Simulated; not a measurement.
System: ZnH2 (model cell, started as CdI2 type), space group P-3m1.

Symmetry: P-3m1, No. 164, trigonal system. The conventional cell has a = 2.737 Å, b = 2.737 Å, c = 4.312 Å, α = 90.00°, β = 90.00°, γ = 120.00°. Zn has 6 H at 1.86 Å nearest. H has 3 Zn at 1.86 Å nearest. Farther neighbours are not listed.

```cif
data_structure
_symmetry_space_group_name_H-M 'P 1'
_symmetry_Int_Tables_number 1
_cell_length_a 2.7371
_cell_length_b 2.7371
_cell_length_c 4.3124
_cell_angle_alpha 90.000
_cell_angle_beta 90.000
_cell_angle_gamma 120.000
_cell_volume 27.98
loop_
_atom_site_label
_atom_site_type_symbol
_atom_site_fract_x
_atom_site_fract_y
_atom_site_fract_z
_atom_site_occupancy
Zn1 Zn 0.00000 0.00000 0.00000 1
H2 H 0.33333 0.66667 0.22818 1
H3 H 0.66667 0.33333 0.77182 1
```

Level of theory: DFT PBEsol, scalar-relativistic, plane waves, PAW. Run with cutoff 420 eV, 12×12×6 k-mesh, fixed occupations. The starting cell was built on a prototype and not taken from a measurement, so the phase need not exist.

Question: Give the high-frequency dielectric tensor at this level of theory.

With one main axis (trigonal system), two principal values must be equal and the third, along that axis, is free. The principal values of the high-frequency dielectric tensor are 3.83, 9.08 and 9.08.

High-frequency dielectric tensor:

```
9.08 0.00 0.00
0.00 9.08 0.00
0.00 0.00 3.83
```

Cost of the run (DFPT phonons and Raman tensors, PBEsol, ZnH2, 3 atoms, k-mesh 12×12×6, cutoff 420 eV): 8 min of wall time on 4 threads of Arm Neoverse N1, shared host.

[Logs are printed without paths, hosts, clocks, repeated set-up lines and the standing remarks that a program may print on its own settings, such as how far it seeks lower states.]

[Hosts, paths, dates, database ids (printed as entryN), source tags and the programs' standing remarks are cut or masked in the printed files.]
